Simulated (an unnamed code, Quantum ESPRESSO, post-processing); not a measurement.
# Charging Li(110), 4 layers, one monolayer of Na on longbridge sites, part 3 of 5

How does the Fermi level of Li(110), 4 layers, one monolayer of Na on longbridge sites move as charge is added against a counter-electrode?

Quantum ESPRESSO 7.5; plane-wave DFT, PBE, GBRV ultrasoft pseudopotentials; geometry by the unnamed code with PAW datasets.

So far. Step 3 (SCF with pw.x: charge -0.0258 e): Gauss's law asks for a slope of 180.95 q/A = -0.542 eV/Å in the gap; the run gives -0.513. Step 4 (Self-consistent run: charge -0.0129 e): The electrode's potential over the Fermi level goes from 1.829 to 2.432 eV, the far face's from 3.354 to 3.327 eV.

## (5) Self-consistent run

q2.in

```
&control
  prefix = 'q2'
  outdir = './out'
  pseudo_dir = './pseudo'
  calculation = 'scf'
  tprnfor = .true.
/
&system
  ibrav = 0
  nat = 5
  ntyp = 2
  ecutwfc = 40
  ecutrho = 200
  occupations = 'smearing'
  smearing = 'mv'
  degauss = 0.02
  assume_isolated = 'esm'
  esm_bc = 'bc3'
  tot_charge = 0.0
/
&electrons
  conv_thr = 1e-08
  mixing_beta = 0.4
  electron_maxstep = 120
  mixing_mode = 'local-TF'
  startingpot = 'file'
/
ATOMIC_SPECIES
  Li  6.9400  li_pbe_v1.4.uspp.F.UPF
  Na  22.9898  na_pbe_v1.5.uspp.F.UPF
CELL_PARAMETERS angstrom
  2.46780266630000 -1.74500000000000 0.00000000000000
  2.46780266630000 1.74500000000000 0.00000000000000
  0.00000000000000 0.00000000000000 25.40340799900000
ATOMIC_POSITIONS crystal
  Li  0.000000000000 0.000000000000 -0.086635400852
  Li  0.500000000000 0.500000000000 0.010509150248
  Li  0.000000000000 0.000000000000 0.105141021957
  Li  0.500000000000 0.500000000000 0.199112842026
  Na  0.000000000000 0.000000000000 0.308408794414
K_POINTS automatic
  8 8 1 0 0 0
```

The run is started by

```sh
$ cp -r out/q1.save out/q2.save
$ OMP_NUM_THREADS=1 mpirun -n 2 pw.x -nk 2 -in q2.in > q2.out
```

What it wrote:

```text
[banner, memory and clock lines left out]
Program PWSCF v.7.5 starts
[...]
Message from routine setup:
[...]
number of electrons       =        21.00
     number of Kohn-Sham states=           15
     kinetic-energy cutoff     =      40.0000  Ry
     charge density cutoff     =     200.0000  Ry
[...]
number of k points=    21  Marzari-Vanderbilt smearing, width (Ry)=  0.0200
[...]
Dense  grid:    70439 G-vectors     FFT dimensions: (  25,  25, 225)
[...]
The initial density is read from file :
[...]
negative rho (up, down):  2.312E-06 0.000E+00
     Starting wfcs are   25 randomized atomic wfcs
[...]
negative rho (up, down):  1.096E-04 0.000E+00
[...]
estimated scf accuracy    <       0.48777914 Ry
[...]
negative rho (up, down):  1.609E-05 0.000E+00
[...]
estimated scf accuracy    <       0.07072564 Ry
[...]
estimated scf accuracy    <       0.02127975 Ry
[...]
estimated scf accuracy    <       0.00316622 Ry
[...]
estimated scf accuracy    <       0.00143626 Ry
[...]
estimated scf accuracy    <       0.00216891 Ry
[...]
estimated scf accuracy    <       0.00132669 Ry
[...]
estimated scf accuracy    <       0.00120204 Ry
[...]
estimated scf accuracy    <       0.00032004 Ry
[...]
estimated scf accuracy    <       0.00019310 Ry
[...]
negative rho (up, down):  1.508E-08 0.000E+00
[...]
estimated scf accuracy    <       0.00014463 Ry
[...]
negative rho (up, down):  1.252E-05 0.000E+00
[...]
estimated scf accuracy    <       0.00000561 Ry
[...]
negative rho (up, down):  1.687E-05 0.000E+00
[...]
estimated scf accuracy    <       0.00000111 Ry
[...]
negative rho (up, down):  1.829E-05 0.000E+00
[...]
estimated scf accuracy    <       0.00000126 Ry
[...]
negative rho (up, down):  1.924E-05 0.000E+00
[...]
estimated scf accuracy    <       0.00000054 Ry
[...]
negative rho (up, down):  3.506E-05 0.000E+00
[...]
estimated scf accuracy    <       0.00000058 Ry
[...]
negative rho (up, down):  5.656E-06 0.000E+00
[...]
estimated scf accuracy    <       0.00000230 Ry
[...]
negative rho (up, down):  2.114E-06 0.000E+00
[...]
estimated scf accuracy    <       0.00000535 Ry
[...]
negative rho (up, down):  2.437E-06 0.000E+00
[...]
estimated scf accuracy    <       0.00000233 Ry
[...]
negative rho (up, down):  1.648E-06 0.000E+00
[...]
estimated scf accuracy    <       0.00000060 Ry
[...]
negative rho (up, down):  2.645E-06 0.000E+00
[...]
estimated scf accuracy    <       0.00000013 Ry
[...]
negative rho (up, down):  3.025E-06 0.000E+00
[...]
the Fermi energy is    -3.0777 ev
!    total energy              =    -153.19514068 Ry
     estimated scf accuracy    <          7.7E-09 Ry
     smearing contrib. (-TS)   =      -0.00019797 Ry
     internal energy E=F+TS    =    -153.19494272 Ry
[...]
one-electron contribution =   -4467.97341256 Ry
     hartree contribution      =    2226.17998692 Ry
     xc contribution           =     -27.80457291 Ry
     ewald contribution        =    2116.40305584 Ry
     convergence has been achieved in  22 iterations
[...]
Total force =     0.005169     Total SCF correction =     0.000138
[...]
```

This step gave:

| Item | Value |
| --- | --- |
| Fermi energy | -3.078 eV |
| slope of the potential below | -0.004748 eV/Å |
| vacuum line at the lower end of the cell, over the Fermi level | 3.303 eV |
| slope of the potential above | 0.01313 eV/Å |
| vacuum line at the upper end of the cell, over the Fermi level | 3.081 eV |

The run needed 22 iterations to bring the estimated error under 1e-08 Ry.

The electrode's potential over the Fermi level goes from 2.432 to 3.081 eV, the far face's from 3.327 to 3.303 eV.

## (6) Ground state: charge 0.0129 e

q3.in, as its differences from the input of step 5:

```diff
@@ -1,3 +1,3 @@
 &control
-  prefix = 'q2'
+  prefix = 'q3'
   outdir = './out'
@@ -18,3 +18,3 @@
   esm_bc = 'bc3'
-  tot_charge = 0.0
+  tot_charge = 0.0129
 /
```

The run is started by

```sh
$ cp -r out/q2.save out/q3.save
$ OMP_NUM_THREADS=1 mpirun -n 2 pw.x -nk 2 -in q3.in > q3.out
```

What it wrote:

```text
[banner, memory and clock lines left out]
Program PWSCF v.7.5 starts
[...]
Message from routine setup:
[...]
number of electrons       =        20.99
     number of Kohn-Sham states=           14
     kinetic-energy cutoff     =      40.0000  Ry
     charge density cutoff     =     200.0000  Ry
[...]
number of k points=    21  Marzari-Vanderbilt smearing, width (Ry)=  0.0200
[...]
Dense  grid:    70439 G-vectors     FFT dimensions: (  25,  25, 225)
[...]
The initial density is read from file :
[...]
negative rho (up, down):  3.023E-06 0.000E+00
     Starting wfcs are   25 randomized atomic wfcs
[...]
negative rho (up, down):  2.482E-04 0.000E+00
[...]
estimated scf accuracy    <       0.47915211 Ry
[...]
negative rho (up, down):  2.119E-04 0.000E+00
[...]
estimated scf accuracy    <       0.08235659 Ry
[...]
estimated scf accuracy    <       0.01547953 Ry
[...]
estimated scf accuracy    <       0.00224137 Ry
[...]
estimated scf accuracy    <       0.00496344 Ry
[...]
estimated scf accuracy    <       0.00338895 Ry
[...]
estimated scf accuracy    <       0.00288333 Ry
[...]
negative rho (up, down):  1.296E-07 0.000E+00
[...]
estimated scf accuracy    <       0.00047998 Ry
[...]
estimated scf accuracy    <       0.00243070 Ry
[...]
estimated scf accuracy    <       0.00039869 Ry
[...]
estimated scf accuracy    <       0.00054211 Ry
[...]
estimated scf accuracy    <       0.00031162 Ry
[...]
negative rho (up, down):  3.403E-06 0.000E+00
[...]
estimated scf accuracy    <       0.00008170 Ry
[...]
negative rho (up, down):  3.404E-05 0.000E+00
[...]
estimated scf accuracy    <       0.00000945 Ry
[...]
estimated scf accuracy    <       0.00002269 Ry
[...]
negative rho (up, down):  1.435E-05 0.000E+00
[...]
estimated scf accuracy    <       0.00001784 Ry
[...]
negative rho (up, down):  6.140E-06 0.000E+00
[...]
estimated scf accuracy    <       0.00000220 Ry
[...]
negative rho (up, down):  6.654E-06 0.000E+00
[...]
estimated scf accuracy    <       0.00000252 Ry
[...]
negative rho (up, down):  2.000E-06 0.000E+00
[...]
estimated scf accuracy    <       0.00000223 Ry
[...]
negative rho (up, down):  3.345E-06 0.000E+00
[...]
estimated scf accuracy    <       0.00000025 Ry
[...]
negative rho (up, down):  3.466E-06 0.000E+00
[...]
estimated scf accuracy    <       0.00000002 Ry
[...]
negative rho (up, down):  3.617E-06 0.000E+00
[...]
estimated scf accuracy    <       0.00000003 Ry
[...]
negative rho (up, down):  2.557E-06 0.000E+00
[...]
estimated scf accuracy    <       0.00000002 Ry
[...]
negative rho (up, down):  4.112E-06 0.000E+00
[...]
estimated scf accuracy    <       0.00000007 Ry
[...]
negative rho (up, down):  3.840E-06 0.000E+00
[...]
estimated scf accuracy    <       0.00000002 Ry
[...]
negative rho (up, down):  3.800E-06 0.000E+00
[...]
the Fermi energy is    -3.7704 ev
!    total energy              =    -153.18963823 Ry
     estimated scf accuracy    <          5.8E-09 Ry
     smearing contrib. (-TS)   =      -0.00023276 Ry
     internal energy E=F+TS    =    -153.18940548 Ry
[...]
one-electron contribution =   -4466.88827251 Ry
     hartree contribution      =    2225.09703780 Ry
     xc contribution           =     -27.80122661 Ry
     ewald contribution        =    2116.40305584 Ry
     convergence has been achieved in  26 iterations
[...]
Total force =     0.005176     Total SCF correction =     0.000249
[...]
```

Numbers from this step:

```
Fermi energy                                                   : -3.770 eV
slope of the potential below                                   : -0.003113 eV/Å
vacuum line at the lower end of the cell, over the Fermi level : 3.286 eV
slope of the potential above                                   : 0.2796 eV/Å
vacuum line at the upper end of the cell, over the Fermi level : 3.773 eV
```

The electrode's potential over the Fermi level goes from 3.081 to 3.773 eV, the far face's from 3.303 to 3.286 eV.

## (7) Ground state: charge 0.0258 e

q4.in, as its differences from the input of step 6:

```diff
@@ -1,3 +1,3 @@
 &control
-  prefix = 'q3'
+  prefix = 'q4'
   outdir = './out'
@@ -18,3 +18,3 @@
   esm_bc = 'bc3'
-  tot_charge = 0.0129
+  tot_charge = 0.0258
 /
```

The run is started by

```sh
$ cp -r out/q3.save out/q4.save
$ OMP_NUM_THREADS=1 mpirun -n 2 pw.x -nk 2 -in q4.in > q4.out
```

What it wrote:

```text
[banner, memory and clock lines left out]
Program PWSCF v.7.5 starts
[...]
Message from routine setup:
[...]
number of electrons       =        20.97
     number of Kohn-Sham states=           14
     kinetic-energy cutoff     =      40.0000  Ry
     charge density cutoff     =     200.0000  Ry
[...]
number of k points=    21  Marzari-Vanderbilt smearing, width (Ry)=  0.0200
[...]
Dense  grid:    70439 G-vectors     FFT dimensions: (  25,  25, 225)
[...]
The initial density is read from file :
[...]
negative rho (up, down):  3.798E-06 0.000E+00
     Starting wfcs are   25 randomized atomic wfcs
[...]
negative rho (up, down):  2.459E-04 0.000E+00
[...]
estimated scf accuracy    <       0.46028389 Ry
[...]
negative rho (up, down):  2.377E-04 0.000E+00
[...]
estimated scf accuracy    <       0.08408729 Ry
[...]
negative rho (up, down):  1.453E-08 0.000E+00
[...]
estimated scf accuracy    <       0.01344277 Ry
[...]
estimated scf accuracy    <       0.00175906 Ry
[...]
estimated scf accuracy    <       0.00330638 Ry
[...]
estimated scf accuracy    <       0.00315409 Ry
[...]
negative rho (up, down):  2.033E-08 0.000E+00
[...]
estimated scf accuracy    <       0.00341858 Ry
[...]
estimated scf accuracy    <       0.00148233 Ry
[...]
estimated scf accuracy    <       0.00069931 Ry
[...]
estimated scf accuracy    <       0.00033917 Ry
[...]
estimated scf accuracy    <       0.00010014 Ry
[...]
estimated scf accuracy    <       0.00005192 Ry
[...]
negative rho (up, down):  2.351E-07 0.000E+00
[...]
estimated scf accuracy    <       0.00007056 Ry
[...]
estimated scf accuracy    <       0.00005617 Ry
[...]
negative rho (up, down):  5.692E-05 0.000E+00
[...]
estimated scf accuracy    <       0.00007172 Ry
[...]
negative rho (up, down):  3.122E-08 0.000E+00
[...]
estimated scf accuracy    <       0.00002161 Ry
[...]
negative rho (up, down):  2.189E-07 0.000E+00
[...]
estimated scf accuracy    <       0.00000712 Ry
[...]
negative rho (up, down):  5.906E-06 0.000E+00
[...]
estimated scf accuracy    <       0.00000085 Ry
[...]
negative rho (up, down):  3.400E-06 0.000E+00
[...]
estimated scf accuracy    <       0.00000142 Ry
[...]
negative rho (up, down):  5.805E-06 0.000E+00
[...]
estimated scf accuracy    <       0.00000065 Ry
[...]
negative rho (up, down):  5.079E-06 0.000E+00
[...]
estimated scf accuracy    <       0.00000061 Ry
[...]
negative rho (up, down):  4.713E-06 0.000E+00
[...]
estimated scf accuracy    <       0.00000017 Ry
[...]
negative rho (up, down):  4.498E-06 0.000E+00
[...]
estimated scf accuracy    <       0.00000004 Ry
[...]
negative rho (up, down):  4.525E-06 0.000E+00
[...]
estimated scf accuracy    <       0.00000002 Ry
[...]
negative rho (up, down):  4.616E-06 0.000E+00
[...]
the Fermi energy is    -4.5003 ev
!    total energy              =    -153.18423519 Ry
     estimated scf accuracy    <          9.3E-09 Ry
     smearing contrib. (-TS)   =      -0.00025008 Ry
     internal energy E=F+TS    =    -153.18398510 Ry
[...]
one-electron contribution =   -4465.74751461 Ry
     hartree contribution      =    2223.95825468 Ry
     xc contribution           =     -27.79778102 Ry
     ewald contribution        =    2116.40305584 Ry
     convergence has been achieved in  25 iterations
[...]
Total force =     0.005206     Total SCF correction =     0.000259
[...]
```

Read from the output:

```
Fermi energy                                                   : -4.500 eV
vacuum line at the lower end of the cell, over the Fermi level : 3.273 eV
slope of the potential above                                   : 0.5475 eV/Å
vacuum line at the upper end of the cell, over the Fermi level : 4.501 eV
```

The electrode's potential over the Fermi level goes from 3.773 to 4.501 eV, the far face's from 3.286 to 3.273 eV.

## (8) Ground state: charge 0.0517 e

q5.in, as its differences from the input of step 7:

```diff
@@ -1,3 +1,3 @@
 &control
-  prefix = 'q4'
+  prefix = 'q5'
   outdir = './out'
@@ -18,3 +18,3 @@
   esm_bc = 'bc3'
-  tot_charge = 0.0258
+  tot_charge = 0.0517
 /
```

The run is started by

```sh
$ cp -r out/q4.save out/q5.save
$ OMP_NUM_THREADS=1 mpirun -n 2 pw.x -nk 2 -in q5.in > q5.out
```

What it wrote:

```text
[banner, memory and clock lines left out]
Program PWSCF v.7.5 starts
[...]
Message from routine setup:
[...]
number of electrons       =        20.95
     number of Kohn-Sham states=           14
     kinetic-energy cutoff     =      40.0000  Ry
     charge density cutoff     =     200.0000  Ry
[...]
number of k points=    21  Marzari-Vanderbilt smearing, width (Ry)=  0.0200
[...]
Dense  grid:    70439 G-vectors     FFT dimensions: (  25,  25, 225)
[...]
The initial density is read from file :
[...]
negative rho (up, down):  4.610E-06 0.000E+00
     Starting wfcs are   25 randomized atomic wfcs
[...]
negative rho (up, down):  8.694E-04 0.000E+00
[...]
estimated scf accuracy    <       1.46542507 Ry
[...]
negative rho (up, down):  8.102E-04 0.000E+00
[...]
estimated scf accuracy    <       0.33395283 Ry
[...]
estimated scf accuracy    <       0.05074510 Ry
[...]
estimated scf accuracy    <       0.01446791 Ry
[...]
estimated scf accuracy    <       0.00768624 Ry
[...]
estimated scf accuracy    <       0.00302139 Ry
[...]
estimated scf accuracy    <       0.00206162 Ry
[...]
estimated scf accuracy    <       0.00217190 Ry
[...]
estimated scf accuracy    <       0.00132977 Ry
[...]
estimated scf accuracy    <       0.00062110 Ry
[...]
estimated scf accuracy    <       0.00114958 Ry
[...]
negative rho (up, down):  1.292E-04 0.000E+00
[...]
estimated scf accuracy    <       0.00095772 Ry
[...]
negative rho (up, down):  5.643E-05 0.000E+00
[...]
estimated scf accuracy    <       0.00033191 Ry
[...]
negative rho (up, down):  1.376E-05 0.000E+00
[...]
estimated scf accuracy    <       0.00004398 Ry
[...]
negative rho (up, down):  1.002E-05 0.000E+00
[...]
estimated scf accuracy    <       0.00000714 Ry
[...]
negative rho (up, down):  8.010E-06 0.000E+00
[...]
estimated scf accuracy    <       0.00000446 Ry
[...]
negative rho (up, down):  3.049E-07 0.000E+00
[...]
estimated scf accuracy    <       0.00001007 Ry
[...]
negative rho (up, down):  4.227E-07 0.000E+00
[...]
estimated scf accuracy    <       0.00000263 Ry
[...]
negative rho (up, down):  3.710E-07 0.000E+00
[...]
estimated scf accuracy    <       0.00000128 Ry
[...]
negative rho (up, down):  1.118E-06 0.000E+00
[...]
estimated scf accuracy    <       0.00000083 Ry
[...]
negative rho (up, down):  4.236E-06 0.000E+00
[...]
estimated scf accuracy    <       0.00000058 Ry
[...]
negative rho (up, down):  1.847E-06 0.000E+00
[...]
estimated scf accuracy    <       0.00000091 Ry
[...]
negative rho (up, down):  2.943E-06 0.000E+00
[...]
estimated scf accuracy    <       0.00000019 Ry
[...]
negative rho (up, down):  1.998E-06 0.000E+00
[...]
estimated scf accuracy    <       0.00000023 Ry
[...]
negative rho (up, down):  6.627E-06 0.000E+00
[...]
estimated scf accuracy    <       0.00000046 Ry
[...]
negative rho (up, down):  6.206E-06 0.000E+00
[...]
the Fermi energy is    -6.0671 ev
!    total energy              =    -153.17258479 Ry
     estimated scf accuracy    <          7.6E-09 Ry
     smearing contrib. (-TS)   =      -0.00023668 Ry
     internal energy E=F+TS    =    -153.17234810 Ry
[...]
one-electron contribution =   -4463.31108333 Ry
     hartree contribution      =    2221.52614441 Ry
     xc contribution           =     -27.79046502 Ry
     ewald contribution        =    2116.40305584 Ry
     convergence has been achieved in  26 iterations
[...]
Total force =     0.005286     Total SCF correction =     0.000198
[...]
```

Numbers from this step:

| Property | Result |
| --- | --- |
| Fermi energy | -6.067 eV |
| vacuum line at the lower end of the cell, over the Fermi level | 3.262 eV |
| slope of the potential above | 1.088 eV/Å |
| vacuum line at the upper end of the cell, over the Fermi level | 6.067 eV |

The electrode's potential over the Fermi level goes from 4.501 to 6.067 eV, the far face's from 3.273 to 3.262 eV.

Gauss's law asks for a slope of 180.95 q/A = 1.086 eV/Å in the gap; the run gives 1.088.

Each curve counts from the Fermi level of its own run.

The potential energy (potential at -0.0258 e) oscillates, so the rows of the table below give means over windows of 2.49 Å about each position, cut where the curve ends. Its maxima inside the range that stand out by 2 % of the span (Å: eV): -1.0: 1.85, 1.5: 1.76, 3.8: 1.73, 6.3: 1.77, 7.8: 33.2, 10.4: 2.75. Its minima: -2.3: -2.73, 0.2: -2.41, 2.7: -2.31, 5.1: -2.46, 7.0: -0.124, 8.6: -0.661.

The runs together. The potential energy by z; means over each step:

| z (Å) | potential at -0.0258 e (eV) | potential at -0.0129 e (eV) | potential at 0 e (eV) | potential at 0.0129 e (eV) | potential at 0.0258 e (eV) | potential at 0.0517 e (eV) |
| --- | --- | --- | --- | --- | --- | --- |
| -11.41 | 3.35 | 3.32 | 3.30 | 3.28 | 3.27 | 3.26 |
| -8.92 | 3.32 | 3.30 | 3.29 | 3.28 | 3.27 | 3.26 |
| -6.43 | 3.28 | 3.28 | 3.27 | 3.26 | 3.25 | 3.25 |
| -3.94 | 2.13 | 2.13 | 2.13 | 2.12 | 2.12 | 2.12 |
| -1.45 | -0.294 | -0.291 | -0.293 | -0.294 | -0.295 | -0.286 |
| 1.04 | -0.245 | -0.243 | -0.243 | -0.243 | -0.243 | -0.234 |
| 3.54 | -0.268 | -0.268 | -0.267 | -0.267 | -0.267 | -0.261 |
| 6.02 | 0.133 | 0.128 | 0.125 | 0.120 | 0.116 | 0.113 |
| 8.52 | 11.1 | 11.1 | 11.0 | 11.0 | 11.0 | 11.0 |
| 11.01 | 2.52 | 2.72 | 2.95 | 3.21 | 3.50 | 4.17 |

## (9) Potential against charge, and the capacitance

Read from the output:

* mean capacitance (straight-line fit): 3.389 μF/cm²
* effective gap ε₀/C: 2.613 Å

Table of electrode's potential less the Fermi level by charge of the slab:

| charge of the slab (1e13 e/cm²) | electrode's potential less the Fermi level (eV) |
| --- | --- |
| -3.00 | 1.83 |
| -1.50 | 2.43 |
| 0.00 | 3.08 |
| 1.50 | 3.77 |
| 3.00 | 4.50 |
| 6.00 | 6.07 |

The differential capacitance by charge of the slab:

| charge of the slab (1e13 e/cm²) | differential capacitance (μF/cm²) |
| --- | --- |
| -2.25 | 3.98 |
| -0.75 | 3.69 |
| 0.75 | 3.47 |
| 2.25 | 3.29 |
| 4.50 | 3.08 |

[end of part 3 of 5]

[Logs are printed without paths, hosts, clocks, repeated set-up lines and the standing remarks that a program may print on its own settings, such as how far it seeks lower states.]

[Hosts, paths, dates, database ids (printed as entryN), source tags and the programs' standing remarks are cut or masked in the printed files.]

[Maps of the electrostatic potential energy from the unnamed code leave out the sawtooth potential of an applied field or a dipole correction, so their vacuum need not be flat; planar profiles and work functions include it.]
